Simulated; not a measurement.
# An extra electron or hole in a frame of amorphous poly(ether ketone) (as short chains C41O6H30) from 400 K (154 atoms), part 2 of 4

Does an extra electron or hole in a frame of amorphous poly(ether ketone) (as short chains C41O6H30) from 400 K (154 atoms) stay spread out, or do the atoms trap it?

Kohn-Sham DFT, PBE+D3(BJ), PAW (set soft_2), plane waves.

The cell: 82 C, 12 O and 60 H. The network of contacts between molecules at the start is that of the classical potential that made the cell. The Brillouin zone is sampled at Γ only, in a cell whose shortest periodic width is 12 Å.

So far. Step 2 (Single point at the start): The r.m.s. force at the start is 1.0 eV/Å. Step 3 (Relaxation): The relaxation converged after 34 steps, 8.31 eV below its start, with a largest force component of 0.038 eV/Å.

## 4. Single point at the relaxed geometry

One more single point at the end of the walk gives the fuller output and checks the residual forces.

input.yaml

```yaml
crystal:
  lattice:
    - [12.14846, 0.0, 0.0]
    - [0.0, 12.14846, 0.0]
    - [0.0, 0.0, 12.14846]
  atoms:
    - { symbol: C, position: [0.23956, 0.40945, 0.2033] }
    - { symbol: C, position: [0.31041, 0.34439, 0.28122] }
    - { symbol: C, position: [0.40934, 0.29672, 0.24497] }
    - { symbol: C, position: [0.47708, 0.23926, 0.31698] }
    - { symbol: C, position: [0.44986, 0.23004, 0.42904] }
    - { symbol: C, position: [0.34979, 0.27503, 0.46543] }
    [... 142 atom lines left out ...]
    - { symbol: H, position: [0.25111, 0.85516, 0.11093] }
    - { symbol: H, position: [0.94365, 0.71304, 0.22186] }
    - { symbol: H, position: [0.94347, 0.59077, 0.05807] }
    - { symbol: H, position: [0.18193, 0.99422, 0.22736] }
    - { symbol: H, position: [0.2606, 0.88816, 0.29445] }
    - { symbol: H, position: [0.1617, 0.9673, 0.37087] }
kpoints:
  mp_grid: { grid: [1, 1, 1] }
hamiltonian:
  xc: pbe
  dispersion: d3bj
scf:
  occupations: { method: gaussian, width: 0.025 }
output:
  forces: true
  stress: true
  populations: intrinsic
  dos:
    method: { smearing: { sigma: 0.1 } }
    de: 0.1
    projected: { site_lists: { C: [C], H: [H], O: [O] } }
  eigenvalues: true
  write_density: true
  write_potential: true
  volumetric_format: npy
  elf: true
```

Run with:

```bash
dft run input.yaml --threads 4 --pin off --max-ram 8192MiB --backend cpu --events-out ev --progress --plain --runs-dir out
```

Numbers of over 12 decimals in the logs are rounded to 6 here.

The program printed:

```text
[...]
Crystal: 154 atoms, lattice volume = 1792.931 Å³
Basis set: ecut = 420 eV, 35033 PW (Γ), exchange–correlation on 180×180×180 points (8 copies of the dense FFT grid, shifted against one another)
Bands: 384, of which v1, the nominal top of the filled ones, is band 230 counted from 1 (229 counted from 0)
Symmetry: 1 space group operations
[...]
k-points: 1
[...]
SCF iter   1: F=—  HF=-28337.536795 eV  |F-HF|=—  |Δ(HF+E_count)|=         —  Δρ=5.05e-3  dr2=5.72e-1  ethr=1.77e-3  ⟨swp⟩=6.0  Hψ=1757  notcnv=0  defer=57
[...]
SCF iter  11: F=-28337.447326 eV  HF=-28337.447326 eV  |F-HF|=7.17e-9  |Δ(HF+E_count)|=   1.98e-8  Δρ=7.67e-7  dr2=1.41e-8  ethr=2.17e-11  ⟨swp⟩=10.0  Hψ=2241  notcnv=0
SCF 1 converged in 11 iterations: F = -28337.447326 eV  dr2 = 1.41e-8
[...]
WARN: The input density's exchange-correlation potential varies sharply where the density is thin. Do not read a vacuum level from v_tot or v_xc, or from such a field of the output density. On a cell that repeats whose density bears no net charge and no dipole along the vacuum's axis use v_es (v_loc + v_h of the components); [...]
SCF converged after 11 iterations
Free energy (F): -28337.447326 eV
[...]
Internal energy: -28337.447326 eV  (E = F + TS)
E sigma→0 (E₀):  -28337.447326 eV
Fermi energy:    1.273362 eV
[...]
--- Forces (eV/Å), atoms counted from 1 ---
  atom   1  C      0.00349633    -0.00068814     0.00103553
  atom   2  C     -0.00138923     0.00161183    -0.00049479
  atom   3  C      0.00432518     0.00159932    -0.00091500
  atom   4  C     -0.00447362    -0.00265085     0.00196734
  atom   5  C     -0.00614055    -0.00792106     0.00557497
  atom   6  C     -0.00225511     0.00480441    -0.00343015
  atom   7  C      0.00027962    -0.00272255     0.00499014
  atom   8  C      0.02108762     0.02150320    -0.01857887
  atom   9  O     -0.00549807    -0.00637108     0.00433502
  atom  10  C     -0.01113476     0.00484252    -0.00021011
  atom  11  C      0.00011290    -0.00312035     0.00117994
  atom  12  C     -0.00085970    -0.00550324    -0.00347547
  atom  13  C     -0.00190270     0.00331905    -0.00838696
  atom  14  C      0.00386674    -0.00095012     0.00084902
[...]
atom 153  H      0.00487775    -0.00176835    -0.00077737
  atom 154  H     -0.00114145    -0.00138300     0.00134732
  max |Σ_I F_I| component: 1.97e-5 eV/Å
--- Stress (GPa, compression-positive) ---
       -0.405140       0.073619      -0.025075
        0.073618      -0.219858      -0.035895
       -0.025075      -0.035897      -0.304759
  P = ⅓ Tr σ = -0.3099 GPa (-3.099 kbar)
--- Band table (eV) ---
[...]
--- intrinsic populations: 154 sites ---
  site symbol       q [e]
     0      C      4.5359
     1      C      3.9598
     2      C      4.1871
[...]
153      H      0.7948
  spilling = 0.000000 (of n_electrons = 460.000000)
```

Elapsed: 36 s, on 4 threads of Arm Neoverse V2, shared host; peak memory 2.3 GiB; 2.3 min of CPU time.

The program notes that the exchange-correlation potential is rough where the density is thin.

The run gave:

| Property | Result |
| --- | --- |
| free energy | -28337.4473 eV |
| free energy per atom | -184.0094 eV/atom |
| SCF cycles | 11 |
| pressure | -0.3099 GPa |
| r.m.s. force component | 0.00726 eV/Å |
| longest force | 0.04516 eV/Å |
| Fermi energy | 1.273 eV |
| gap (highest filled to lowest empty level) | 2.564 eV |

Intrinsic-atomic-orbital charges by element and coordination:

| element | coordination | atoms | mean charge (e) | spread | least | most |
| --- | --- | --- | --- | --- | --- | --- |
| C | all | 82 | -0.0855 | 0.192 | -0.536 | 0.353 |
| C | 3 | 78 | -0.0684 | 0.179 | -0.247 | 0.353 |
| C | 4 | 4 | -0.420 | 0.111 | -0.536 | -0.3 |
| H | all | 60 | 0.191 | 0.0088 | 0.170 | 0.209 |
| O | all | 12 | -0.372 | 0.0823 | -0.463 | -0.274 |
| O | 1 | 6 | -0.454 | 0.0048 | -0.463 | -0.449 |
| O | 2 | 6 | -0.290 | 0.0122 | -0.31 | -0.274 |

Density of states as counts of states in windows of 1 eV (from the Fermi level), total and the larger projections:

| from (eV) | to (eV) | total | C p | H s | O p | C s |
| --- | --- | --- | --- | --- | --- | --- |
| -14 | -13 | 7.6 | 2.3 | 1.1 | 0.6 | 3.2 |
| -13 | -12 | 8.5 | 3.7 | 0.5 | 1.2 | 2.7 |
| -12 | -11 | 22.3 | 11.5 | 2.4 | 0.7 | 6.8 |
| -11 | -10 | 17.9 | 9.4 | 2.2 | 0.5 | 5.3 |
| -10 | -9 | 23.3 | 13.7 | 3.4 | 2.1 | 3.2 |
| -9 | -8 | 16.2 | 10.9 | 1.5 | 2.2 | 1.2 |
| -8 | -7 | 31.0 | 20.9 | 3.1 | 4.5 | 1.4 |
| -7 | -6 | 65.5 | 39.9 | 12.7 | 7.5 | 3.3 |
| -6 | -5 | 49.2 | 33.3 | 5.5 | 8.5 | 0.8 |
| -5 | -4 | 41.6 | 28.3 | 5.9 | 6.5 | 0.3 |
| -4 | -3 | 21.1 | 12.5 | 3.3 | 4.8 | 0.1 |
| -3 | -2 | 34.5 | 31.8 | 0.2 | 2.0 | 0.1 |
| -2 | -1 | 25.5 | 12.4 | 0.4 | 12.1 | 0.5 |
| -1 | 1 | 0.0 | 0.0 | 0.0 | 0.0 | 0.0 |
| 1 | 2 | 12.0 | 8.9 | 0.1 | 2.7 | 0.1 |
| 2 | 3 | 28.2 | 25.7 | 0.3 | 0.3 | 0.2 |
| 3 | 4 | 12.0 | 8.5 | 1.1 | 0.3 | 0.4 |
| 4 | 5 | 29.5 | 11.0 | 5.7 | 1.1 | 2.0 |

Between -24 and -14 eV lie 96 more states.

The levels nearest the highest filled one (over half full), pooled over k-points and spins:

| level less the highest filled one (eV) | occupation |
| --- | --- |
| -0.243 | 2 |
| -0.212 | 2 |
| -0.0949 | 2 |
| -0.0743 | 2 |
| -0.0252 | 2 |
| 0 | 2 |
| 2.56 | 0 |
| 2.66 | 0 |
| 2.70 | 0 |
| 2.82 | 0 |
| 2.90 | 0 |
| 2.95 | 0 |

ELF in the bc plane at fractional x = 0.170, with atoms of O and H and C within 0.2 Å of it. It is the smooth field of the valence electrons, not physical close to the nuclei.

Ten even steps from '0' (0.00 × 1e-1) to '9' (9.97 × 1e-1), each cell a mean:
```
2233222110000000011234565455310012
4345554311000000123432124553100466
4235665210100000013663100000001687
1015785200000011013776432343100343
0026775311001587546514876898500000
1355336666301899768856841676300001
2345577578610477656643555641000001
1111367678610023566300378753210000
0000146776300002455201366678861000
0000002331000001233223565678961000
0000000000000000011122332246630000
0000000000013200000000000000000000
0000000001489961000000000000000121
8400000013799994000000000000003799
9830000013689861000000000000004899
9620000001222100110000000000114899
6410000000000157874000000012244247
9862000000002699996000000012345369
9995000000124799983000012332112489
9983000001578766530000014676410148
3310000005999952100000003676652001
0000000002899951000000125641465200
0000000000135310000134566787664200
0110000000000000000246773267641000
```
Columns run along b (12.1 Å), rows up along c (12.1 Å). Atoms in or near the plane, at fractional coordinates: O at (0.22, 0.70), H at (0.45, 0.25), C at (0.71, 0.75), C at (0.60, 0.80), C at (0.73, 0.01), C at (0.80, 0.10), C at (0.93, 0.29), H at (0.99, 0.23), H at (0.97, 0.37).

Electrostatic potential energy in the bc plane at fractional x = 0.170, with atoms of O and H and C within 0.2 Å of it. With pseudopotentials it is smooth inside the atoms' cores, unlike the true potential.

Ten even steps from '0' (-41 eV) to '9' (6 eV), each cell a mean:
```
9999999999999999999999862158999999
9999999999999999999889998899999999
9998889999999999998888999999999989
9998778999999999998645899999999999
9986225899999988887100454689999999
9984002579999977634312300179999999
9997430017999998634788621389999999
9999983027999999888999875689999999
9999999889999999999999985688999999
9999999999999999999999998899999999
9999999999999999999999999999999999
9999999999999999999999999999999999
9999999999999999999999999999999999
9999999999987899999999999999999999
8999999999998899999999999999999853
8999999999999999999999999999997534
8999999999999999999999999999982004
6999999999999962699999999999984114
3899999999999864799999999998888773
8999999999998888999999999987899998
9999999999987899999999999842489999
9999999999999999999999998600079999
9999999999999999999999984333589999
9999999999999999999999840017999999
```
Columns run along b (12.1 Å; values clipped at the 3rd and 97th percentile), rows up along c (12.1 Å). Atoms in or near the plane, at fractional coordinates: O at (0.22, 0.70), H at (0.45, 0.25), C at (0.71, 0.75), C at (0.60, 0.80), C at (0.73, 0.01), C at (0.80, 0.10), C at (0.93, 0.29), H at (0.99, 0.23), H at (0.97, 0.37).

The highest filled and lowest empty levels differ by 2.56 eV (at Γ alone); a semilocal functional tends to put such gaps too low. It is the spacing of short capped chains, not of the long polymer. In a disordered cell it changes from sample to sample, and tail or defect levels can set it. Mean intrinsic-atomic-orbital charges: C -0.09, H +0.19, O -0.37 e. The largest share in the top eV of filled states is C p (62 % of the projected weight), and in the lowest eV of empty states C p (78 % of the projected weight).

## 5. An extra electron, atoms held

The electron count changes by one with the atoms held: a vertical process, on a uniform background, with spin and a narrow Fermi–Dirac smearing. Its energy against the neutral cell hangs on the program's zero of potential.

input.yaml

```yaml
crystal:
  lattice:
    - [12.14846, 0.0, 0.0]
    - [0.0, 12.14846, 0.0]
    - [0.0, 0.0, 12.14846]
  atoms:
    [... the 154 atom lines of step 4 ...]
total_charge: -1
kpoints:
  mp_grid: { grid: [1, 1, 1] }
hamiltonian:
  xc: pbe
  dispersion: d3bj
scf:
  occupations: { method: fermi_dirac, width: 0.01 }
  lower_state_search: "off"
output:
  forces: true
  stress: true
  populations: true
  dos:
    method: { smearing: { sigma: 0.15 } }
    de: 0.1
    projected: { site_lists: { C: [C], H: [H], O: [O] } }
  eigenvalues: true
  write_density: true
  write_potential: true
  volumetric_format: npy
magnetization:
  spin_polarized: true
  initial_magnetization: 1
```

The program printed:

```text
[...]
Crystal: 154 atoms, lattice volume = 1792.931 Å³
Basis set: ecut = 420 eV, 35033 PW (Γ), exchange–correlation on 180×180×180 points (8 copies of the dense FFT grid, shifted against one another)
Bands: 385, of which v1, the nominal top of the filled ones, is band 231 counted from 1 (230 counted from 0)
Symmetry: 1 space group operations
[...]
k-points: 1
[...]
Starting moments: Σ|m| = 1 μB on 154 of 154 sites
[...]
SCF iter   1: F=—  HF=-28447.496447 eV  |F-HF|=—  |Δ(HF+E_count)|=         —  Δρ=6.23e-2 (↑6.23e-2 ↓6.21e-2)  dr2=3.78e2  dr2_m=1.35e-1  M=1.000 μB ∫|m|=1.030 μB  β_m=1.00  ethr=3.10e-3  ⟨swp⟩=5.0  Hψ=3082  notcnv=0  defer=252
[...]
spin=Collinear: Resta preconditioning applied to the charge; magnetization (m = ρ↑ − ρ↓) channel mixes plain (no charge-response kernel on spin).
SCF iter   2: F=—  HF=-28370.150120 eV  |F-HF|=—  |Δ(HF+E_count)|=         —  Δρ=3.75e-2 (↑3.74e-2 ↓3.75e-2)  dr2=1.00e2  dr2_m=7.75e-2  M=0.024 μB ∫|m|=0.213 μB  β_m=0.30  ethr=3.10e-3  ⟨swp⟩=3.0  Hψ=1444  notcnv=0  defer=294
[...]
spin=Collinear: Kerker preconditioning applied to the charge; magnetization (m = ρ↑ − ρ↓) channel mixes plain (no charge-response kernel on spin).
SCF iter   3: F=—  HF=-28354.726597 eV  |F-HF|=—  |Δ(HF+E_count)|=    1.54e1  Δρ=2.67e-2 (↑2.66e-2 ↓2.67e-2)  dr2=5.56e1  dr2_m=3.83e-2  M=0.361 μB ∫|m|=0.426 μB  β_m=0.30  ethr=3.10e-3  ⟨swp⟩=3.0  Hψ=1346  notcnv=0  defer=298
SCF iter   4: F=—  HF=-28335.055994 eV  |F-HF|=—  |Δ(HF+E_count)|=    1.97e1  Δρ=7.46e-3 (↑7.46e-3 ↓7.11e-3)  dr2=6.18e0  dr2_m=2.89e-2  M=0.513 μB ∫|m|=0.583 μB  β_m=0.30  ethr=3.10e-3  ⟨swp⟩=3.0  Hψ=950  notcnv=0  defer=298
[...]
SCF iter  13: F=—  HF=-28334.803245 eV  |F-HF|=—  |Δ(HF+E_count)|=   1.50e-3  Δρ=8.61e-4 (↑8.61e-4 ↓5.10e-4)  dr2=1.07e-1  dr2_m=2.04e-3  M=0.999 μB ∫|m|=1.138 μB  β_m=0.30  ethr=3.90e-5  ⟨swp⟩=2.5  Hψ=492  notcnv=0  defer=292
[...]
spin-set hold released at iteration 13 (site moments contracting): the magnetisation degrees of freedom join the quasi-Newton model from the next iteration; the mixer history was flushed
SCF iter  14: F=—  HF=-28334.802241 eV  |F-HF|=—  |Δ(HF+E_count)|=   1.00e-3  Δρ=7.03e-4 (↑7.03e-4 ↓3.97e-4)  dr2=5.60e-2  dr2_m=2.21e-3  M=0.999 μB ∫|m|=1.147 μB  β_m=0.37  ethr=2.32e-5  ⟨swp⟩=2.0  Hψ=689  notcnv=0  defer=292
SCF iter  15: F=—  HF=-28334.802557 eV  |F-HF|=—  |Δ(HF+E_count)|=   3.17e-4  Δρ=3.09e-4 (↑2.98e-4 ↓3.09e-4)  dr2=4.61e-2  dr2_m=2.64e-4  M=0.999 μB ∫|m|=1.157 μB  β_m=0.52  ethr=1.21e-5  ⟨swp⟩=2.0  Hψ=483  notcnv=0  defer=292
[...]
SCF iter  36: F=-28334.796936 eV  HF=-28334.796936 eV  |F-HF|=5.79e-8  |Δ(HF+E_count)|=   1.18e-8  Δρ=9.10e-7 (↑9.10e-7 ↓2.19e-7)  dr2=6.51e-8  dr2_m=2.81e-9  M=0.999 μB ∫|m|=1.207 μB  β_m=0.75  ethr=1.53e-11  ⟨swp⟩=6.0  Hψ=3385  notcnv=0
SCF iter  37: F=-28334.796936 eV  HF=-28334.796936 eV  |F-HF|=9.42e-9  |Δ(HF+E_count)|=   6.02e-9  Δρ=3.77e-7 (↑3.77e-7 ↓2.00e-7)  dr2=1.13e-8  dr2_m=4.01e-10  M=0.999 μB ∫|m|=1.207 μB  ethr=1.41e-11  ⟨swp⟩=5.5  Hψ=3451  notcnv=0
SCF 1 converged in 37 iterations: F = -28334.796936 eV  dr2 = 1.13e-8
[...]
SCF converged after 37 iterations
Magnetization: 0.9995 μB (230.9997 up, 230.0003 down)
Absolute magnetization: 1.2082 μB (∫|ρ↑−ρ↓|, with the PAW one-centre terms)
[...]
Per-site moments (μB) at R_I (Å): [(-0.00025258, 0.452252), (0.00795176, 0.578092), (-0.000956494, 0.450339), (0.00254792, 0.449403), (-0.000148376, [...]
Free energy (F): -28334.796936 eV
[...]
Internal energy: -28334.780104 eV  (E = F + TS)
E sigma→0 (E₀):  -28334.788520 eV
Entropy (-TS):   -0.016833 eV (-0.109 meV/atom)
Fermi energy:    2.709403 eV
[...]
Σ components = -28334.796936   (vs F -28334.796936, Δ=0.00e0)
--- Forces (eV/Å), atoms counted from 1 ---
  atom   1  C      0.01543711    -0.01367724    -0.00704375
  atom   2  C     -0.03428921     0.02062248    -0.01244921
  atom   3  C      0.00624669    -0.01863463     0.00045028
  atom   4  C     -0.04293924     0.00767536    -0.06022253
[...]
atom 154  H     -0.00763952     0.00106449    -0.00332022
  max |Σ_I F_I| component: 1.82e-5 eV/Å
--- Stress (GPa, compression-positive) ---
       -0.394824       0.045773      -0.083008
        0.045772      -0.150744      -0.013642
       -0.083009      -0.013643      -0.314780
  P = ⅓ Tr σ = -0.2868 GPa (-2.868 kbar)
--- Band table (eV) ---
[...]
--- Löwdin populations: 154 sites ---
  site symbol       q [e]    m [muB]
     0      C      4.4662    -0.0011
     1      C      3.9322     0.0210
     2      C      4.1388    -0.0042
[...]
153      H      0.7763     0.0000
  spilling = 0.012383 (of n_electrons = 461.000000)
```

Wall time 2 min (4 threads); peak memory 3.8 GiB.

An extra electron, atoms held: the energy stands 2.65 eV above that of the reference, with a moment of 1.00 μB.

The levels nearest the highest filled one (over half full), pooled over k-points and spins:

| level less the highest filled one (eV) | occupation |
| --- | --- |
| -2.71 | 1 |
| -2.68 | 1 |
| -2.65 | 1 |
| 0 | 0.537 |
| 0.0074 | 0.356 |
| 0.0228 | 0.106 |
| 0.0847 | 0 |
| 0.106 | 0 |

Spin density in the bc plane at fractional x = 0.170, with atoms of O and H and C within 0.2 Å of it.

Values in units of 1e-2 e/Å³, 13 rows by 16 columns, each cell a mean:
```
0.0 0.0 0.0 0.0 0.0 0.0 0.0 0.0 0.1 0.2 0.0 0.0 0.1 0.0 0.0 0.0
0.0 0.1 0.4 0.1 0.0 0.0 0.0 0.0 0.1 0.3 0.1 0.0 0.0 0.0 0.0 0.0
0.1 0.6 0.8 0.1 0.0 0.0 0.0 0.0 0.0 0.1 0.0 0.1 0.0 0.0 0.0 0.0
0.1 1.1 0.9 1.5 0.4 0.0 0.0 0.1 0.1 0.0 0.0 0.1 0.0 0.0 0.0 0.0
0.0 0.0 0.1 1.0 0.0 0.0 0.0 0.0 0.0 0.0 0.0 0.0 0.0 0.0 0.0 0.0
0.0 0.0 0.0 0.0 0.0 0.0 0.0 0.0 0.0 0.0 0.0 0.0 0.0 0.0 0.0 0.0
0.0 0.0 0.0 0.0 0.0 0.0 0.0 0.0 0.0 0.0 0.0 0.0 0.0 0.0 0.0 0.0
0.0 0.0 0.0 0.0 0.0 0.0 0.0 0.0 0.0 0.0 0.0 0.0 0.0 0.0 0.0 0.0
0.0 0.0 0.0 0.0 0.0 0.0 0.0 0.0 0.0 0.0 0.0 0.0 0.0 0.0 0.0 0.0
0.0 0.0 0.0 0.0 0.0 0.0 0.0 0.0 0.0 0.0 0.0 0.0 0.0 0.0 0.0 0.0
0.0 0.0 0.0 0.0 0.0 0.0 0.0 0.0 0.0 0.0 0.0 0.0 0.0 0.0 0.0 0.0
0.0 0.0 0.0 0.0 0.0 0.0 0.0 0.0 0.0 0.0 0.0 0.0 0.0 0.0 0.0 0.0
0.0 0.0 0.0 0.0 0.0 0.0 0.0 0.0 0.0 0.0 0.0 0.2 0.1 0.0 0.0 0.0
```
Columns run along b (12.1 Å), rows up along c (12.1 Å). Atoms in or near the plane, at fractional coordinates: O at (0.22, 0.70), H at (0.45, 0.25), C at (0.71, 0.75), C at (0.60, 0.80), C at (0.73, 0.01), C at (0.80, 0.10), C at (0.93, 0.29), H at (0.99, 0.23), H at (0.97, 0.37).

(Part 2 of 4 ends here.)

[Logs are printed without paths, hosts, clocks, repeated set-up lines and the standing remarks that a program may print on its own settings, such as how far it seeks lower states.]

[Hosts, paths, dates, database ids (printed as entryN), source tags and the programs' standing remarks are cut or masked in the printed files.]
